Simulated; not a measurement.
# BiCl3 (model cell, started as ReO3 type): following an unstable mode

Wanted: the energy along a soft mode of BiCl3 (model cell, started as ReO3 type) and the structure at the end.

Calculated with an electronic-structure code; DFT PBE, scalar-relativistic, plane waves, PAW.

The structure was built from a prototype and need not be the compound's stable phase.

## Step 1: The structure

It takes space group Pm-3m (No. 221, cubic). The conventional cell has a = 5.445 Å, b = 5.445 Å, c = 5.445 Å, α = 90.00°, β = 90.00°, γ = 90.00°. Nearest to Bi lie 6 Cl at 2.72 Å. Cl has 2 Bi at 2.72 Å nearest. Farther neighbours and most contacts between anions are not listed.

## Step 2: The dispersion

The cell comes from relaxations at this level that are not shown. Stability and thermal properties need the whole zone. Linear response on a 2×2×2 q mesh gives force constants as far as a supercell of that size would, and the tensors from the zone-centre run are typed in so that the long-range dipole term is interpolated apart.

Contents of input.yaml:

```yaml
crystal:
  lattice:
    - [5.4453001121, 0.0, 0.0]
    - [0.0, 5.4453001121, 0.0]
    - [0.0, 0.0, 5.4453001121]
  atoms:
    - { symbol: Bi, position: [0.0, 0.0, 0.0] }
    - { symbol: Cl, position: [0.5, 0.0, 0.0] }
    - { symbol: Cl, position: [0.0, 0.5, 0.0] }
    - { symbol: Cl, position: [0.0, 0.0, 0.5] }
kpoints:
  mp_grid: { grid: [4, 4, 4] }
hamiltonian:
  xc: pbe
scf:
  occupations: { method: fixed }
output:
  eigenvalues: true
phonons:
  method: dfpt
  qmesh: [2, 2, 2]
  temperatures: { t_max: 1000, t_step: 50 }
  qpath:
    path:
      - [[0.0, 0.0, 0.0], [0.0, 0.5, 0.0], [0.5, 0.5, 0.0], [0.0, 0.0, 0.0], [0.5, 0.5, 0.5], [0.0, 0.5, 0.0]]
      - [[0.5, 0.5, 0.5], [0.5, 0.5, 0.0]]
    npoints: 10
  non_analytic_term:
    high_frequency_dielectric_tensor: [[5.2808, 0.0, 0.0], [0.0, 5.2808, 0.0], [0.0, 0.0, 5.2808]]
    born_effective_charges:
      - { species: Bi, tensor: [[6.6036, 0.0, 0.0], [0.0, 6.6036, 0.0], [0.0, 0.0, 6.6036]] }
      - { species: Cl, tensor: [[-5.8668, 0.0, 0.0], [0.0, -0.3684, 0.0], [0.0, 0.0, -0.3684]] }
      - { species: Cl, tensor: [[-0.3684, 0.0, 0.0], [0.0, -5.8668, 0.0], [0.0, 0.0, -0.3684]] }
      - { species: Cl, tensor: [[-0.3684, 0.0, 0.0], [0.0, -0.3684, 0.0], [0.0, 0.0, -5.8668]] }
    source: "zone-centre run at this cell"
```

Launch:

```
$ dft run input.yaml --threads 4 --pin off --max-ram 7168MiB --backend cpu --events-out ev --progress --plain --runs-dir out
```

Numbers of over 12 decimals in the logs are rounded to 6 here.

The program printed:

```text
Engine: dft, aarch64-unknown-linux-gnu
Pseudopotentials: kind: paw
Pseudopotential: Bi, paw, valence charge 15, recommended cutoff 420 eV (normal), Bi.paw
Pseudopotential: Cl, paw, valence charge 7, recommended cutoff 420 eV (normal), Cl.paw
Functional definition: PBE
  parameter kappa = 0.804
  parameter beta = 0.066725
  exchange = pbe_x(kappa = kappa, mu = beta*pi^2/3)
  correlation = pbe_c(beta = beta)
Crystal: 4 atoms, lattice volume = 161.460 Å³
Basis set: ecut = 420 eV, 3119 PW (Γ), exchange–correlation on 80×80×80 points (8 copies of the dense FFT grid, shifted against one another)
Bands: 22, of which v1, the nominal top of the filled ones, is band 18 counted from 1 (17 counted from 0)
Symmetry: 48 space group operations
k-points: 10 of 64
Non-local potential: Bi, projectors of the file, l = 0: 2, l = 1: 2, l = 2: 2, l = 3: 2
Non-local potential: Cl, projectors of the file, l = 0: 2, l = 1: 2, l = 2: 2
PAW form: soft (Blöchl's): semilocal exchange-correlation on the pseudo side does not see the compensation charge
PAW one-centre angular grid: Bi, 590 points (default); XC on 64 Gauss nodes
PAW one-centre angular grid: Cl, 110 points (default); XC on 64 Gauss nodes
Initial density: superposition of atomic densities (neutral atoms: chi_scale 0, normalization atom), corrected by the library's trained network
Initial wavefunctions: pseudopotential atomic-orbital guess
Functional: x = pbe(κ = 0.804, μ = 0.219515), c = pbe(β = 0.066725)
SCF iter   1: F=—  HF=-15638.665288 eV  |F-HF|=—  |Δ(HF+E_count)|=         —  Δρ=1.53e-3  dr2=1.14e-2  ethr=1.77e-3  ⟨swp⟩=5.2  Hψ=973  notcnv=0  defer=15
preconditioner: auto → Resta (q_TF=auto, 2.125 Å⁻¹)  ε∞=3.2  [insulator: Δε(μ)=1.310 eV  Ē_g=10.083 eV  n_scr=26 (ndim 8)  ℏωp=14.9 eV  f_vac=0.301  ε∞_Penn≈3.2  vacuum switching on, ρ_ref=7.4e-3 e/Å³]
SCF iter   2: F=—  HF=-15638.665173 eV  |F-HF|=—  |Δ(HF+E_count)|=   1.15e-4  Δρ=7.32e-4  dr2=2.67e-3  ethr=3.15e-5  ⟨swp⟩=3.0  Hψ=458  notcnv=0  defer=15
SCF iter   3: F=—  HF=-15638.666407 eV  |F-HF|=—  |Δ(HF+E_count)|=   1.23e-3  Δρ=2.43e-4  dr2=2.75e-4  ethr=7.42e-6  ⟨swp⟩=2.8  Hψ=368  notcnv=0  defer=15
SCF iter   4: F=—  HF=-15638.666322 eV  |F-HF|=—  |Δ(HF+E_count)|=   8.45e-5  Δρ=7.19e-5  dr2=1.07e-5  ethr=7.64e-7  ⟨swp⟩=2.9  Hψ=401  notcnv=0  defer=15
SCF iter   5: F=—  HF=-15638.666315 eV  |F-HF|=—  |Δ(HF+E_count)|=   7.13e-6  Δρ=1.30e-5  dr2=4.73e-7  ethr=2.97e-8  ⟨swp⟩=2.3  Hψ=300  notcnv=0  defer=14
SCF iter   6: F=—  HF=-15638.666309 eV  |F-HF|=—  |Δ(HF+E_count)|=   6.11e-6  Δρ=2.97e-6  dr2=1.11e-8  ethr=1.31e-9  ⟨swp⟩=2.0  Hψ=395  notcnv=0  defer=12
SCF iter   7: F=—  HF=-15638.666309 eV  |F-HF|=—  |Δ(HF+E_count)|=   8.59e-9  Δρ=6.58e-7  dr2=7.05e-10  ethr=3.07e-11  ⟨swp⟩=2.0  Hψ=400  notcnv=0  defer=12
SCF iter   8: F=—  HF=-15638.666309 eV  |F-HF|=—  |Δ(HF+E_count)|=  1.53e-10  Δρ=1.09e-7  dr2=2.54e-11  ethr=1.96e-12  ⟨swp⟩=2.0  Hψ=400  notcnv=0  defer=12
SCF iter   9: F=-15638.666309 eV  HF=-15638.666309 eV  |F-HF|=7.28e-12  |Δ(HF+E_count)|=  1.09e-11  Δρ=9.01e-9  dr2=1.03e-13  ethr=1.00e-12  ⟨swp⟩=10.8  Hψ=1488  notcnv=0
SCF 1 converged in 9 iterations: F = -15638.666309 eV  dr2 = 1.03e-13
  greatest PAW one-centre occupation: 0.991 electrons in one spin orbital (limit 2), on the Bi atom at site 0 (counted from 0), in its partial waves of l = 2
NSCF: frozen V_eff on 10 k-points
NSCF: frozen V_eff on 27 k-points
DFPT response loops at q = (0, 0, 0) (fractional): preconditioner auto → none (the input reference at scf.mixing.eps_inf says where Resta's filter doesn't serve); β = 0.50; Broyden in place of MSR1
NSCF: frozen V_eff on 54 k-points
DFPT response loops at q = (0, 0, -0.5) (fractional): mixed as the last ones told, above
NSCF: frozen V_eff on 54 k-points
DFPT response loops at q = (0, -0.5, -0.5) (fractional): mixed as the last ones told, above
NSCF: frozen V_eff on 54 k-points
DFPT response loops at q = (-0.5, -0.5, -0.5) (fractional): mixed as the last ones told, above
SCF converged after 9 iterations
Free energy (F): -15638.666309 eV
Harris-Foulkes:  -15638.666309 eV  (|F-HF|=7.28e-12)
Internal energy: -15638.666309 eV  (E = F + TS)
E sigma→0 (E₀):  -15638.666309 eV
Fermi energy:    0.563927 eV
--- Per-component energies (eV) ---
  E_band       = -353.951448
  E_kinetic    = 780.755504
  E_local      = -3510.196349  (includes V_loc(G=0)·N_el)
  E_nonlocal   = 649.272444
  E_hartree    = 1255.864343
  E_xc         = -471.941842
  E_vxc        = -508.838624  (∫ρ·V_xc dr)
  E_paw        = -12640.508575  (= ΣΔE_a)
  E_vpaw       = -276.672971  (= ΣTr[D̂ρ^β])
  E_aug_tail   = -0.000144  (compensation charges beyond the density's cutoff)
  E_ewald      = -1701.911690
  E_smearing   = -0.000000  (= −TS)
  E_closure    = -0.000000  (closes the sum)
  Σ components = -15638.666309   (vs F -15638.666309, Δ=0.00e0)
--- Band table (eV; the first three rows and the last of 10) ---
  k-point 0: bands = [... 14 lower, -0.9445, -0.8968, -0.8968, -0.8968, 6.1039, 6.5240, 6.5240, 6.5240]
  k-point 1: bands = [... 14 lower, -0.9902, -0.9323, -0.9156, -0.9156, 4.7441, 6.1988, 6.1988, 6.5984]
  k-point 2: bands = [... 14 lower, -0.9672, -0.9448, -0.9160, -0.9160, 2.8725, 5.9900, 5.9900, 7.6647]
  k-point 9: bands = [... 14 lower, -0.4286, -0.4286, -0.4286, 0.5639, 1.8304, 1.8304, 1.8304, 7.4442]
--- Phonons (Γ-DFPT): 3 representative perturbations + reference (Σ response iterations 9) ---
  ASR residual: 3.503e-5 → 0.000e0 eV/Å²; symmetrization residual: 1.068e-5 eV/Å²
  ASR residual per site (eV/Å²): 2.51e-5 3.50e-5 3.50e-5 3.50e-5
  Γ frequencies (cm⁻¹): -96.94 -96.94 -96.94 0.00 0.00 0.00 2.59 2.59 2.59 39.40 39.40 39.40
--- Phonons (arbitrary-q DFPT): 4 irreducible q on the 2×2×2 mesh ---
  q = [0.0000, 0.0000, 0.0000] (star 1, of the zone-centre solve; hermiticity 1.35e-5, symmetrization 9.37e-12): -96.94 -96.94 -96.94 -0.00 0.00 0.00 2.59 2.59 2.59 39.40 39.40 39.40
  q = [0.0000, 0.0000, -0.5000] (star 3, 7 solved perturbations in 171 linear systems a pass and spin channel, the states on 27 of 64 k-point pairs; hermiticity 3.10e-6, symmetrization 8.28e-13): -93.86 -93.86 16.60 16.60 28.97 38.01 38.01 40.97 40.97 44.02 118.19 272.45
  q = [0.0000, -0.5000, -0.5000] (star 3, 7 solved perturbations in 171 linear systems a pass and spin channel, the states on 27 of 64 k-point pairs; hermiticity 2.58e-6, symmetrization 8.72e-14): -90.60 -42.84 36.47 36.47 40.26 40.26 40.36 75.37 117.14 117.14 213.81 285.33
  q = [-0.5000, -0.5000, -0.5000] (star 1, 3 solved perturbations in 63 linear systems a pass and spin channel, the states on 27 of 64 k-point pairs; hermiticity 2.78e-13, symmetrization 5.78e-13): -42.98 -42.98 -42.98 74.06 74.06 74.06 118.28 118.28 118.28 212.41 212.41 295.56
  sum rule: each row above includes the acoustic sum rule's correction from the zone centre's row sums; it moved no ω² by more than (0.52 cm⁻¹)²
  mesh force constants: q→R imaginary residual 5.36e-47; ASR residual 3.503e-5 → 0.000e0 eV/Å²; symmetrization residual 4.441e-15 eV/Å²
  interpolated dispersion: 63 rows × 12 modes
  density of states and harmonic sums: on the 12×12×12 q-mesh, interpolated from the force constants of a 2×2×2 supercell (with the dipole–dipole term of supplied tensors)
  largest difference from the sums on the solved wave vectors: F 1.61e-1 eV, S 1.61e-4 and C_V 3.23e-5 eV/K
  zero-point energy: 0.053069 eV/cell   skipped modes (ω ≤ 0): 221, of them read as no rigid motion or as one in doubt: 218 (2.628e0 modes/cell left out, lowest -96.94 cm⁻¹)   left out of the sums: 2.19e-1 of the cell's modes: C_V's classical limit lies that fraction below 3 k_B per atom; for a crystal, a wire or a layer, F and S can be off by more, and a phonons.interpolated_qmesh denser along its periods is the remedy for the sampling
```

Elapsed: 40 s, on 4 threads of Arm Neoverse V2, shared host; peak memory 0.72 GiB.

A gap read on the k-mesh alone can miss the band edges.

Numbers from this step:

| Property | Result |
| --- | --- |
| gap on the k-mesh | 1.266 eV |
| volume per atom | 40.37 Å³ |
| sum-rule residual before enforcement | 3.50e-5 eV/Å² |
| lowest frequency on the path | -96.94 cm⁻¹ |
| point group | m-3m |
| highest frequency on the path or at a solved wavevector | 295.6 cm⁻¹ |
| highest optical mode at the zone centre (no LO-TO term) | 39.4 cm⁻¹ |
| lowest optical zone-centre mode | -96.94 cm⁻¹ |
| lowest mode on the q mesh (acoustic modes at Γ apart) | -96.94 cm⁻¹ |

Frequencies (cm⁻¹) solved at each irreducible wavevector; negative means imaginary. Frequencies by wavevector, by row:

```tsv
q in reciprocal lattice units	star	mode 1	mode 2	mode 3	mode 4	mode 10	mode 11	mode 12
0 0 0	1	-96.9	-96.9	-96.9	0	39.4	39.4	39.4
0 0 -0.5	3	-93.9	-93.9	16.6	16.6	44	118.2	272.4
0 -0.5 -0.5	3	-90.6	-42.8	36.5	36.5	117.1	213.8	285.3
-0.5 -0.5 -0.5	1	-43	-43	-43	74.1	212.4	212.4	295.6
```

Interpolated from a 2×2×2 q mesh, with the LO-TO term (at Γ the limit along the path; where Γ stands inside the path, tables give the limit on arrival). The phonon branches at the labelled points (cm⁻¹):

```tsv
point	branch 1	branch 2	branch 3	branch 4	branch 9	branch 10	branch 11	branch 12
Γ	-97	-97	0	0	33	39	39	244
halfway	-95	-95	12	12	41	41	87	258
X	-94	-94	17	17	41	44	118	272
halfway	-92	-31	28	29	71	116	156	273
M	-91	-43	36	36	117	117	214	285
halfway	-94	-26	25	26	56	88	138	252
Γ	-97	-97	0	0	33	39	39	244
halfway	-27	-24	-24	54	88	141	141	250
R	-43	-43	-43	74	118	212	212	296
halfway	-33	-28	-24	56	117	144	166	274
X	-94	-94	17	17	41	44	118	272
jump to R	-43	-43	-43	74	118	212	212	296
halfway	-43	-31	-31	65	118	153	213	286
M	-91	-43	36	36	117	117	214	285
```

Symmetry leaves 4 wavevectors to solve. The lowest mode among them, the acoustic zeros apart, lies at Γ and is imaginary, 96.9i cm⁻¹, so the energy falls along it.

## Step 3: The mode frozen in, largest atomic shift 0 Å

The mode followed lies at Γ with frequency 96.9i cm⁻¹ and is 3-fold degenerate, the softest among the wavevectors solved. At small amplitude the distorted cell has space group no. 160 by a symmetry search on the positions. The undistorted cell that holds it gives the zero of energy on the same k mesh.

input.yaml, the sections that differ from step 2:

```yaml
scf:
  occupations: { method: gaussian, width: 0.02 }
output:
  forces: true
  stress: true
  eigenvalues: true
# crystal, kpoints, hamiltonian: as in step 2
# phonons: removed
```

The program printed:

```text
[...]
Crystal: 4 atoms, lattice volume = 161.460 Å³
Basis set: ecut = 420 eV, 3119 PW (Γ), exchange–correlation on 80×80×80 points (8 copies of the dense FFT grid, shifted against one another)
Bands: 22, of which v1, the nominal top of the filled ones, is band 18 counted from 1 (17 counted from 0)
Symmetry: 48 space group operations
[...]
k-points: 10 of 64
[...]
--- Band table (eV; the first three rows and the last of 10) ---
  k-point 0: bands = [... 14 lower, -0.9445, -0.8968, -0.8968, -0.8968, 6.1039, 6.5240, 6.5240, 6.5240]
  k-point 1: bands = [... 14 lower, -0.9902, -0.9323, -0.9156, -0.9156, 4.7442, 6.1988, 6.1988, 6.5983]
  k-point 2: bands = [... 14 lower, -0.9672, -0.9448, -0.9160, -0.9160, 2.8725, 5.9900, 5.9900, 7.6647]
  k-point 9: bands = [... 14 lower, -0.4285, -0.4285, -0.4285, 0.5639, 1.8304, 1.8304, 1.8304, 7.4441]
[key lines of the parts left out:]
SCF converged after 6 iterations
Free energy (F): -15638.666309 eV
Fermi energy:    1.197019 eV
P = ⅓ Tr σ = -0.0074 GPa (-0.074 kbar)
```

Elapsed: 0.64 s, on 4 threads; peak memory 0.41 GiB.

This step gave:

```yaml
pressure: -0.007399 GPa
gap_on_the_k_mesh: 1.267 eV
energy_from_the_undistorted_cell: 0 meV/atom
```

At this level the gap is 1.27 eV on the k-mesh of the self-consistent run, which can miss the band edges.

## Step 4: The mode frozen in, largest atomic shift 0.14 Å

The atoms are moved along the unstable eigenvector, the largest shift by 0.14 Å, with the cell fixed.

input.yaml, the sections that differ from step 3:

```yaml
crystal:
  lattice:
    - [5.4453001121, 0.0, 0.0]
    - [0.0, 5.4453001121, 0.0]
    - [0.0, 0.0, 5.4453001121]
  atoms:
    - { symbol: Bi, position: [-0.0058855354, 0.0058855354, 0.0058855354] }
    - { symbol: Cl, position: [0.5247245931, -0.0049855389, -0.0049855389] }
    - { symbol: Cl, position: [0.0049855389, 0.4752754069, -0.0049855389] }
    - { symbol: Cl, position: [0.0049855389, -0.0049855389, 0.4752754069] }
# kpoints, hamiltonian, scf, output: as in step 3
```

The program printed:

```text
[...]
Crystal: 4 atoms, lattice volume = 161.460 Å³
Basis set: ecut = 420 eV, 3119 PW (Γ), exchange–correlation on 80×80×80 points (8 copies of the dense FFT grid, shifted against one another)
Bands: 22, of which v1, the nominal top of the filled ones, is band 18 counted from 1 (17 counted from 0)
Symmetry: 6 space group operations
[...]
k-points: 13 of 64 (time reversal used)
[...]
--- Band table (eV; the first three rows and the last of 13) ---
  k-point 0: bands = [... 14 lower, -0.9754, -0.9491, -0.9491, -0.9266, 6.0784, 6.6077, 6.7161, 6.7161]
  k-point 1: bands = [... 14 lower, -0.9739, -0.9569, -0.9504, -0.9312, 4.9588, 6.3385, 6.3930, 6.5701]
  k-point 2: bands = [... 14 lower, -1.0139, -0.9602, -0.9506, -0.8790, 3.1679, 6.1431, 6.1873, 7.6083]
  k-point 12: bands = [... 14 lower, -0.4940, -0.4940, -0.4666, 0.5341, 2.1897, 2.1897, 2.2023, 7.4178]
[key lines of the parts left out:]
SCF converged after 6 iterations
Free energy (F): -15638.679382 eV
Fermi energy:    1.361820 eV
P = ⅓ Tr σ = 1.1483 GPa (11.483 kbar)
```

Elapsed: 1 s, on 4 threads; peak memory 0.39 GiB.

This step gave:

| Quantity | Value |
| --- | --- |
| pressure | 1.148 GPa |
| gap on the k-mesh | 1.656 eV |
| energy from the undistorted cell | -3.268 meV/atom |

The energy, extrapolated to zero smearing, is -3.27 meV/atom against the undistorted cell.

The run ends at a pressure of 1.15 GPa, with forces up to 0.11 eV/Å.

## Step 5: Energy along the mode, all amplitudes (two of the runs are shown above)

An imaginary frequency means negative curvature, so the energy should fall and then rise again as anharmonic terms take over.

Numbers from this step:

```yaml
depth_at_the_lowest_point_sampled: 3.268 meV/atom
largest_atomic_shift_at_that_point: 0.14 Å
```

Energy from the parent against largest atomic shift:

```tsv
largest atomic shift (Å)	energy from the parent (meV/atom)
0.0000	0
0.0400	-0.901
0.0800	-2.89
0.1400	-3.27
0.2200	18.4
```

Displacement at unit largest shift by atom:

```tsv
atom	x (Å)	y (Å)	z (Å)	size
Bi1	-0.23	0.23	0.23	0.40
Cl2	0.96	-0.19	-0.19	1.00
Cl3	0.19	-0.96	-0.19	1.00
Cl4	0.19	-0.19	-0.96	1.00
```

The lowest of the steps tried is at 0.14 Å, 3.27 meV/atom below the parent; the bottom of the well need not coincide with a step.

(Continued in part 2 of 3.)

[Logs are printed without paths, hosts, clocks, repeated set-up lines and the standing remarks that a program may print on its own settings, such as how far it seeks lower states.]

[Hosts, paths, dates, database ids (printed as entryN), source tags and the programs' standing remarks are cut or masked in the printed files.]
